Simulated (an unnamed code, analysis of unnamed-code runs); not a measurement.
## Moving an added electron between V sites in GdVO4 (I4_1/amd)

Question: does an added electron stay on the V atom where it is started in GdVO4 (I4_1/amd), and if so, how high is the barrier for a hop to another V site nearby? Model: a cell of 48 host atoms.

Calculated with the unnamed code; plane-wave PAW DFT, PBEsol+U; relaxation of all atoms of a supercell at fixed charge in a uniform background.

## Step 1: Set-up

The cell holds 48 atoms: 8 Gd, 8 V and 32 O. Its edges and angles: a = 9.582 Å, b = 9.582 Å, c = 10.184 Å, α = 57.9°, β = 57.9°, γ = 64.2°. It derives from GdVO4 (space group I4_1/amd). Nearest the centre at fractional (0.312, 0.562, 0.688): O38 at 1.95 Å, O41 at 1.95 Å, V13 at 1.97 Å, V11 at 1.97 Å, O19 at 2.25 Å, O30 at 2.25 Å, O22 at 2.25 Å, O33 at 2.25 Å.

Hubbard terms: Gd f 6.0 eV, V d 4.0 eV. They were chosen, not fitted, to curb self-interaction in the shells named, the trial site's among them. The two sites are V11 and V13. The cell's shortest repeat is 9.6 Å. The host's moments were started ferromagnetic, high spin.

## Step 2: The cell without the carrier

The neutral cell is relaxed first, from small random displacements, so that bond lengths and moments with the carrier can be set beside those of a relaxed cell without it.

File neutral.relax/input.yaml:

```yaml
crystal:
  lattice:
    - [0.0, 7.20083229, 6.32126446]
    - [7.20083229, 0.0, 6.32126446]
    - [7.20083229, 7.20083229, 0.0]
  atoms:
    - { symbol: Gd, position: [0.125, 0.625, 0.375], spin: 7.0 }
    - { symbol: Gd, position: [0.375, 0.875, 0.625], spin: 7.0 }
    - { symbol: Gd, position: [0.625, 0.125, 0.875], spin: 7.0 }
    - { symbol: Gd, position: [0.875, 0.375, 0.125], spin: 7.0 }
    - { symbol: Gd, position: [0.0, 0.0, 0.5], spin: 7.0 }
    - { symbol: Gd, position: [0.25, 0.25, 0.75], spin: 7.0 }
    - { symbol: Gd, position: [0.5, 0.5, 0.0], spin: 7.0 }
    - { symbol: Gd, position: [0.75, 0.75, 0.25], spin: 7.0 }
    - { symbol: V, position: [0.0, 0.0, 0.0] }
    - { symbol: V, position: [0.25, 0.25, 0.25] }
    - { symbol: V, position: [0.5, 0.5, 0.5] }
    - { symbol: V, position: [0.75, 0.75, 0.75] }
    - { symbol: V, position: [0.125, 0.625, 0.875] }
    - { symbol: V, position: [0.375, 0.875, 0.125] }
    - { symbol: V, position: [0.625, 0.125, 0.375] }
    - { symbol: V, position: [0.875, 0.375, 0.625] }
    - { symbol: O, position: [0.004588, 0.821922, 0.178078] }
    - { symbol: O, position: [0.254588, 0.071922, 0.428078] }
    - { symbol: O, position: [0.504588, 0.321922, 0.678078] }
    - { symbol: O, position: [0.754588, 0.571922, 0.928078] }
    - { symbol: O, position: [0.071922, 0.254588, 0.245412] }
    - { symbol: O, position: [0.321922, 0.504588, 0.495412] }
    - { symbol: O, position: [0.571922, 0.754588, 0.745412] }
    - { symbol: O, position: [0.821922, 0.004588, 0.995412] }
    - { symbol: O, position: [0.178078, 0.995412, 0.821922] }
    - { symbol: O, position: [0.428078, 0.245412, 0.071922] }
    - { symbol: O, position: [0.678078, 0.495412, 0.321922] }
    - { symbol: O, position: [0.928078, 0.745412, 0.571922] }
    - { symbol: O, position: [0.053078, 0.370412, 0.629588] }
    - { symbol: O, position: [0.303078, 0.620412, 0.879588] }
    - { symbol: O, position: [0.553078, 0.870412, 0.129588] }
    - { symbol: O, position: [0.803078, 0.120412, 0.379588] }
    - { symbol: O, position: [0.120412, 0.803078, 0.696922] }
    - { symbol: O, position: [0.370412, 0.053078, 0.946922] }
    - { symbol: O, position: [0.620412, 0.303078, 0.196922] }
    - { symbol: O, position: [0.870412, 0.553078, 0.446922] }
    - { symbol: O, position: [0.245412, 0.428078, 0.254588] }
    - { symbol: O, position: [0.495412, 0.678078, 0.504588] }
    - { symbol: O, position: [0.745412, 0.928078, 0.754588] }
    - { symbol: O, position: [0.995412, 0.178078, 0.004588] }
    - { symbol: O, position: [0.129588, 0.446922, 0.870412] }
    - { symbol: O, position: [0.379588, 0.696922, 0.120412] }
    - { symbol: O, position: [0.629588, 0.946922, 0.370412] }
    - { symbol: O, position: [0.879588, 0.196922, 0.620412] }
    - { symbol: O, position: [0.196922, 0.879588, 0.303078] }
    - { symbol: O, position: [0.446922, 0.129588, 0.553078] }
    - { symbol: O, position: [0.696922, 0.379588, 0.803078] }
    - { symbol: O, position: [0.946922, 0.629588, 0.053078] }
basis:
  ecutwfc: 420
  xc_grid: 2
hamiltonian:
  xc: pbesol
  hubbard:
    sites: [{ species: Gd, l: f, u_eff: 6.0 }, { species: V, l: d, u_eff: 4.0 }]
kpoints:
  mp_grid: { grid: [1, 1, 1] }
magnetization:
  spin_polarized: true
  initial_magnetization: 56
  spin_locking: { lock_magnetization: hard }
scf:
  occupations: { method: fermi_dirac, width: 0.01 }
  max_iter: 120
  lower_state_search: "off"
output:
  forces: true
relax:
  f_tol: 0.02
  max_steps: 70
  random_displacement: { amplitude: 0.04, seed: 7037 }
checkpoint:
  write: "../neutral.relax.run"
  compress: false
  write_wavefunctions: true
  write_every: 100000
```

On the command line:

```sh
$ dft run input.yaml --threads 8 --pin off --max-ram 17899MiB --backend cpu --events-out ev --progress --plain --runs-dir out
```

Numbers of over 12 decimals in the logs are rounded to 6 here.

What it wrote:

```text
[... repeated set-up lines and file paths are left out, and long positions are rounded to six places ...]
Gd: projections on atomic orbitals take those of the free atom [Kr 4d10] 4f7 5s2 5p6 5d1 6s2, of charge +0.00 (hamiltonian.pseudopotentials.projection_atoms); the dataset's partial waves leave at most 2.5e-4 of an orbital's norm unspanned inside its sphere
V: projections on atomic orbitals take those of the free atom [Ne] 3s2 3p6 3d3 4s2, of charge +0.00 (hamiltonian.pseudopotentials.projection_atoms); the dataset's partial waves leave at most 5.8e-7 of an orbital's norm unspanned inside its sphere
O: projections on atomic orbitals take those of the free atom [He] 2s2 2p4, of charge +0.00 (hamiltonian.pseudopotentials.projection_atoms); the dataset's partial waves leave at most 1.9e-8 of an orbital's norm unspanned inside its sphere
Engine: dft, aarch64-unknown-linux-gnu
Pseudopotentials: kind: paw
Pseudopotential: Gd, paw, valence charge 18, recommended cutoff 420 eV (normal), Gd.paw
Pseudopotential: V, paw, valence charge 13, recommended cutoff 420 eV (normal), V.paw
Pseudopotential: O, paw, valence charge 6, recommended cutoff 420 eV (normal), O.paw
Functional definition: PBEsol
  exchange = pbesol_x
  correlation = pbesol_c
Crystal: 48 atoms, lattice volume = 655.540 Å³
Basis set: ecut = 420 eV, 12701 PW (Γ), exchange–correlation on 144×144×144 points (8 copies of the dense FFT grid, shifted against one another)
Bands: 298, of which v1, the nominal top of the filled ones, is band 220 counted from 1 (219 counted from 0)
Symmetry: 1 space group operations
k-points: 1
[...]
[... 2 atoms left out ...]
  atom  22  O     -0.00175655    -0.00313025     0.00138127
  [... 7 atoms left out ...]
  atom  30  O     -0.00040033     0.00241059    -0.00025022
  [... 2 atoms left out ...]
  atom  33  O     -0.00028854    -0.00231631     0.00466495
  [... 4 atoms left out ...]
  atom  38  O      0.00437224     0.00140027     0.00565347
  [... 2 atoms left out ...]
  atom  41  O     -0.00381246    -0.00234214     0.00046076
[...]
max |Σ_I F_I| component: 5.88e-5 eV/Å
--- Band table (eV) ---
  k-point 0 ↑: bands = ["-56.8496", "-56.8495", "-56.8494", "-56.8492", [... 290 left out ...] "14.1578", "14.1578", "14.1973", "14.1974"]
  k-point 0 ↓: bands = ["-56.8488", "-56.8486", "-56.8486", "-56.8483", [... 290 left out ...] "14.8756", "14.9311", "14.9312", "14.9990"]
Occupation matrices written to <dir>
--- Relaxed structure (5 steps of the walk, 5 accepted, 0 SCFs on fresh bases) ---
  F+E_penalty+E_count = -114881.29339082 eV   max|allowed force component| = 8.089e-3 eV/Å
  atoms:
    - { symbol: Gd, position: [0.125255, 0.624811, 0.374733] }
    - { symbol: Gd, position: [0.375296, 0.874614, 0.624954] }
[...]
- { symbol: Gd, position: [0.250180, 0.249812, 0.749734] }
[...]
- { symbol: V, position: [0.500232, 0.499710, 0.499774] }
    [... 1 atom left out ...]
    - { symbol: V, position: [0.125251, 0.624619, 0.874967] }
[...]
- { symbol: O, position: [0.504896, 0.321730, 0.677714] }
[...]
- { symbol: O, position: [0.322123, 0.504372, 0.495313] }
[...]
- { symbol: O, position: [0.303191, 0.620149, 0.879576] }
    [... 2 atoms left out ...]
    - { symbol: O, position: [0.120597, 0.802485, 0.696956] }
    [... 4 atoms left out ...]
    - { symbol: O, position: [0.495552, 0.677648, 0.504475] }
    [... 2 atoms left out ...]
    - { symbol: O, position: [0.129972, 0.446521, 0.870476] }
    [... 7 atoms left out ...]
[key lines of the parts left out:]
SCF converged after 5 iterations
Magnetization: 56.0000 μB (248.0000 up, 192.0000 down)
Free energy (F): -114881.293391 eV
Fermi energy:    8.591129 (↑ 8.590430, ↓ 8.639360) eV
```

Elapsed: 29 s, on 8 threads of Arm Neoverse V2, shared host; peak memory 1.6 GiB; 3.5 min of CPU time.

The largest displacement from an ideal site is 0.003 Å.

## Step 3: The electron on the first site

The nearest neighbour or neighbours of the site start displaced and the site's starting moment is changed by the carrier's spin, since a carrier doesn't trap itself in the undistorted lattice.

File A.relax/input.yaml:

```yaml
crystal:
  lattice:
    - [0.0, 7.20083229, 6.32126446]
    - [7.20083229, 0.0, 6.32126446]
    - [7.20083229, 7.20083229, 0.0]
  atoms:
    - { symbol: Gd, position: [0.125255, 0.624811, 0.374733], spin: 7.0 }
    - { symbol: Gd, position: [0.375296, 0.874614, 0.624954], spin: 7.0 }
    - { symbol: Gd, position: [0.625241, 0.124796, 0.874734], spin: 7.0 }
    - { symbol: Gd, position: [0.875326, 0.374581, 0.124918], spin: 7.0 }
    - { symbol: Gd, position: [0.000287, -0.000326, 0.499955], spin: 7.0 }
    - { symbol: Gd, position: [0.25018, 0.249812, 0.749734], spin: 7.0 }
    - { symbol: Gd, position: [0.500267, 0.49971, -0.000103], spin: 7.0 }
    - { symbol: Gd, position: [0.750194, 0.749787, 0.249766], spin: 7.0 }
    - { symbol: V, position: [0.000246, -0.000254, -0.000261] }
    - { symbol: V, position: [0.250317, 0.249632, 0.249944] }
    - { symbol: V, position: [0.500232, 0.49971, 0.499774], spin: 1.0 }
    - { symbol: V, position: [0.750386, 0.749591, 0.749912] }
    - { symbol: V, position: [0.125251, 0.624619, 0.874967] }
    - { symbol: V, position: [0.375188, 0.874787, 0.124804] }
    - { symbol: V, position: [0.625346, 0.124634, 0.374869] }
    - { symbol: V, position: [0.875161, 0.374827, 0.624722] }
    - { symbol: O, position: [0.004865, 0.821776, 0.177707] }
    - { symbol: O, position: [0.254886, 0.071628, 0.42796] }
    - { symbol: O, position: [0.505194, 0.309251, 0.690193] }
    - { symbol: O, position: [0.754927, 0.571557, 0.927919] }
    - { symbol: O, position: [0.07225, 0.254367, 0.245407] }
    - { symbol: O, position: [0.309644, 0.504669, 0.495015] }
    - { symbol: O, position: [0.572311, 0.754356, 0.745354] }
    - { symbol: O, position: [0.822174, 0.004522, 0.995157] }
    - { symbol: O, position: [0.17814, 0.995188, 0.821687] }
    - { symbol: O, position: [0.42819, 0.245049, 0.071886] }
    - { symbol: O, position: [0.690608, 0.494771, 0.309284] }
    - { symbol: O, position: [0.92827, 0.745018, 0.571869] }
    - { symbol: O, position: [0.053126, 0.370165, 0.629378] }
    - { symbol: O, position: [0.303191, 0.620149, 0.879576] }
    - { symbol: O, position: [0.553151, 0.870158, 0.129453] }
    - { symbol: O, position: [0.803397, 0.119962, 0.37942] }
    - { symbol: O, position: [0.120597, 0.802485, 0.696956] }
    - { symbol: O, position: [0.370558, 0.052648, 0.946769] }
    - { symbol: O, position: [0.620637, 0.302551, 0.196881] }
    - { symbol: O, position: [0.870576, 0.552722, 0.446691] }
    - { symbol: O, position: [0.245646, 0.427625, 0.254568] }
    - { symbol: O, position: [0.495255, 0.690127, 0.504773] }
    - { symbol: O, position: [0.74573, 0.927542, 0.754605] }
    - { symbol: O, position: [0.995657, 0.177678, 0.004406] }
    - { symbol: O, position: [0.129972, 0.446521, 0.870476] }
    - { symbol: O, position: [0.379808, 0.696687, 0.120346] }
    - { symbol: O, position: [0.629951, 0.946593, 0.370377] }
    - { symbol: O, position: [0.879757, 0.196775, 0.620207] }
    - { symbol: O, position: [0.197231, 0.879446, 0.302773] }
    - { symbol: O, position: [0.447381, 0.129304, 0.552836] }
    - { symbol: O, position: [0.697139, 0.379579, 0.802622] }
    - { symbol: O, position: [0.947213, 0.629383, 0.052844] }
total_charge: -1
basis:
  ecutwfc: 420
  xc_grid: 2
hamiltonian:
  xc: pbesol
  hubbard:
    sites: [{ species: Gd, l: f, u_eff: 6.0 }, { species: V, l: d, u_eff: 4.0 }]
kpoints:
  mp_grid: { grid: [1, 1, 1] }
magnetization:
  spin_polarized: true
  initial_magnetization: 57
  spin_locking: { lock_magnetization: hard }
scf:
  occupations: { method: fermi_dirac, width: 0.01 }
  max_iter: 120
  lower_state_search: "off"
output:
  forces: true
relax:
  f_tol: 0.015
  max_steps: 70
  escape_saddle: false
checkpoint:
  write: "../A.relax.run"
  compress: false
  write_wavefunctions: true
  write_every: 100000
```

What it wrote:

```text
[...]
Crystal: 48 atoms, lattice volume = 655.540 Å³
Basis set: ecut = 420 eV, 12701 PW (Γ), exchange–correlation on 144×144×144 points (8 copies of the dense FFT grid, shifted against one another)
Bands: 299, of which v1, the nominal top of the filled ones, is band 221 counted from 1 (220 counted from 0)
Symmetry: 1 space group operations
[...]
k-points: 1
[...]
Starting moments: Σ|m| = 57 μB on 9 of 48 sites
[...]
SCF iter   1: F=—  HF=-114851.406110 eV  |F-HF|=—  |Δ(HF+E_count)|=         —  Δρ=1.73e-1 (↑1.73e-1 ↓1.70e-1)  dr2=4.69e1  dr2_m=1.69e2  M=57.000 μB ∫|m|=59.385 μB  β_m=0.30  ethr=3.10e-3  ⟨swp⟩=6.0  Hψ=2064  notcnv=0  defer=9
[...]
SCF iter  13: F=-114871.048010 eV  HF=-114871.048009 eV  |F-HF|=1.03e-6  |Δ(HF+E_count)|=   1.36e-6  Δρ=1.09e-5 (↑1.09e-5 ↓9.04e-6)  dr2=2.89e-6  dr2_m=9.12e-8  M=57.000 μB ∫|m|=58.171 μB  ethr=1.28e-9  ⟨swp⟩=3.0  Hψ=1868  notcnv=0
SCF 1 converged in 13 iterations: F = -114871.048010 eV  dr2 = 2.89e-6
[...]
relax step   1: F+E_penalty+E_count = -114871.04801030 eV  Δ(F+E_penalty+E_count) = +0.000e0 eV  max|allowed force component| = 1.734e0 eV/Å  Δτ_max = 0.0000 Å  (13 SCF iters, dr2 threshold 5.63e-6 eV, accepted)
[...]
relax step   2: F+E_penalty+E_count = -114871.35506190 eV  Δ(F+E_penalty+E_count) = -3.071e-1 eV  max|allowed force component| = 3.304e-1 eV/Å  Δτ_max = 0.0850 Å  (7 SCF iters, dr2 threshold 1.00e-4 eV, accepted)
relax step   3: F+E_penalty+E_count = -114871.35310602 eV  Δ(F+E_penalty+E_count) = +1.956e-3 eV  max|allowed force component| = 2.564e-1 eV/Å  Δτ_max = 0.0627 Å  (10 SCF iters, dr2 threshold 6.82e-6 eV, rejected (line search))
relax step   4: F+E_penalty+E_count = -114871.39760806 eV  Δ(F+E_penalty+E_count) = -4.255e-2 eV  max|allowed force component| = 9.955e-2 eV/Å  Δτ_max = 0.0301 Å  (12 SCF iters, accepted)
relax step   5: F+E_penalty+E_count = -114871.40141245 eV  Δ(F+E_penalty+E_count) = -3.804e-3 eV  max|allowed force component| = 3.405e-2 eV/Å  Δτ_max = 0.0091 Å  (10 SCF iters, dr2 threshold 6.19e-7 eV, accepted)
SCF iter   1: F=—  HF=-114871.400278 eV  |F-HF|=—  |Δ(HF+E_count)|=         —  Δρ=4.61e-4 (↑4.00e-4 ↓4.61e-4)  dr2=2.78e-4  dr2_m=1.01e-3  M=57.000 μB ∫|m|=58.262 μB  β_m=0.30  ethr=1.84e-6  ⟨swp⟩=4.5  Hψ=1505  notcnv=0  defer=88
[...]
SCF iter   8: F=-114871.402020 eV  HF=-114871.402020 eV  |F-HF|=1.16e-8  |Δ(HF+E_count)|=   2.02e-8  Δρ=3.31e-6 (↑3.31e-6 ↓2.37e-6)  dr2=7.83e-8  dr2_m=3.32e-8  M=57.000 μB ∫|m|=58.247 μB  ethr=2.27e-11  ⟨swp⟩=3.0  Hψ=2253  notcnv=0
SCF 6 converged in 8 iterations: F = -114871.402020 eV  dr2 = 7.83e-8
relax step   6: F+E_penalty+E_count = -114871.40202043 eV  Δ(F+E_penalty+E_count) = -6.080e-4 eV  max|allowed force component| = 1.163e-2 eV/Å  Δτ_max = 0.0043 Å  (8 SCF iters, accepted)
NSCF: frozen V_eff on 1 k-points
[...]
SCF converged after 8 iterations
Stability checked in part: among states of this total moment the steps that led to this state did not find it unstable. No probe was made; neither looks for a lower state of another moment (fixed_total_moment; see scf.lower_state_search)
Magnetization: 57.0000 μB (249.0000 up, 192.0000 down)
Absolute magnetization: 58.2415 μB (∫|ρ↑−ρ↓|, with the PAW one-centre terms)
[...]
Per-site moments (μB) at R_I (Å): [(6.846534, 0.936031), (6.846564, 0.936058), (6.846529, 0.936028), [... 45 left out ...]
Free energy (F): -114871.402020 eV
[...]
Internal energy: -114871.402020 eV  (E = F + TS)
E sigma→0 (E₀):  -114871.402020 eV
Fermi energy:    9.833013 (↑ 9.833017, ↓ 8.758060) eV
[...]
--- Forces (eV/Å), atoms counted from 1 ---
  atom   1  Gd     0.00029646    -0.00327774     0.00094123
  atom   2  Gd     0.00275301    -0.00087530    -0.00147791
  [... 3 atoms left out ...]
  atom   6  Gd    -0.00026726     0.00115033     0.00988927
  [... 4 atoms left out ...]
  atom  11  V     -0.00123005     0.00307086     0.00156776
  [... 1 atom left out ...]
  atom  13  V      0.00645813    -0.00365484     0.00038801
  [... 5 atoms left out ...]
  atom  19  O      0.00041030    -0.00985107     0.00222657
  [... 2 atoms left out ...]
  atom  22  O     -0.00002524     0.00710020     0.00354182
  [... 7 atoms left out ...]
  atom  30  O     -0.00318410    -0.00052271     0.00168448
  [... 2 atoms left out ...]
  atom  33  O     -0.00317646     0.00355301     0.00253654
  [... 4 atoms left out ...]
  atom  38  O     -0.00681927    -0.00036649    -0.00246575
  [... 2 atoms left out ...]
  atom  41  O     -0.00270476     0.00053464     0.00105989
  [... 7 atoms left out ...]
  max |Σ_I F_I| component: 7.78e-6 eV/Å
--- Band table (eV) ---
[...]
Occupation matrices written to <dir>
--- Relaxed structure (6 steps of the walk, 5 accepted, 0 SCFs on fresh bases) ---
  F+E_penalty+E_count = -114871.40202043 eV   max|allowed force component| = 1.163e-2 eV/Å
  atoms:
    - { symbol: Gd, position: [0.127923, 0.621225, 0.378324] }
    - { symbol: Gd, position: [0.378749, 0.871995, 0.621372] }
    [... 3 atoms left out ...]
    - { symbol: Gd, position: [0.251591, 0.251080, 0.748468] }
    [... 4 atoms left out ...]
    - { symbol: V, position: [0.500211, 0.499719, 0.499833] }
    [... 1 atom left out ...]
    - { symbol: V, position: [0.126564, 0.624807, 0.873570] }
    [... 5 atoms left out ...]
    - { symbol: O, position: [0.498786, 0.314470, 0.685050] }
    [... 2 atoms left out ...]
    - { symbol: O, position: [0.314957, 0.498222, 0.501361] }
    [... 7 atoms left out ...]
    - { symbol: O, position: [0.305655, 0.618667, 0.877908] }
    [... 2 atoms left out ...]
    - { symbol: O, position: [0.122184, 0.802057, 0.694461] }
    [... 4 atoms left out ...]
    - { symbol: O, position: [0.501718, 0.684941, 0.498354] }
    [... 2 atoms left out ...]
    - { symbol: O, position: [0.127853, 0.446773, 0.872303] }
    [... 7 atoms left out ...]
```

Wall time 41 s (8 threads); peak memory 1.6 GiB; 4.9 min of CPU time.

The steps of the relaxation:

```
step  energy less that of the first step (eV)  largest force component (eV/Å)
   1                                   0.0000                          1.7339
   2                                  -0.3071                          0.3304
   3                                  -0.3051                          0.2564
   4                                  -0.3496                          0.0996
   5                                  -0.3534                          0.0340
   6                                  -0.3540                          0.0116
```

Relaxation step 3 was tried and not accepted.

The atoms that moved most (Å):

| atom | dx | dy | dz | length |
| --- | --- | --- | --- | --- |
| O27 | 0.085 | 0.001 | 0.008 | 0.085 |
| O22 | -0.001 | 0.084 | -0.007 | 0.084 |
| O38 | -0.084 | 0.000 | 0.008 | 0.084 |
| O19 | 0.001 | -0.083 | -0.008 | 0.084 |
| Gd1 | 0.000 | 0.045 | -0.006 | 0.045 |
| Gd4 | 0.045 | -0.001 | 0.005 | 0.045 |
| Gd2 | -0.045 | -0.001 | 0.005 | 0.045 |
| Gd3 | 0.000 | -0.044 | -0.006 | 0.044 |

The moves above count from the input, in which the site's nearest neighbours were already displaced; the distances below compare with the cell without the carrier.

Distances from V11 without and with the electron:

```csv
atom,without (Å),with (Å)
O38,1.71,1.77
O19,1.71,1.77
O27,1.71,1.77
O22,1.71,1.77
```

The largest changes of the moments are 0.64 μB on V11, 0.03 μB on V10 and 0.03 μB on V12. The largest part sits on the chosen site.

(Continued in part 2 of 2.)

[Logs are printed without paths, hosts, clocks, repeated set-up lines and the standing remarks that a program may print on its own settings, such as how far it seeks lower states.]

[Hosts, paths, dates, database ids (printed as entryN), source tags and the programs' standing remarks are cut or masked in the printed files.]
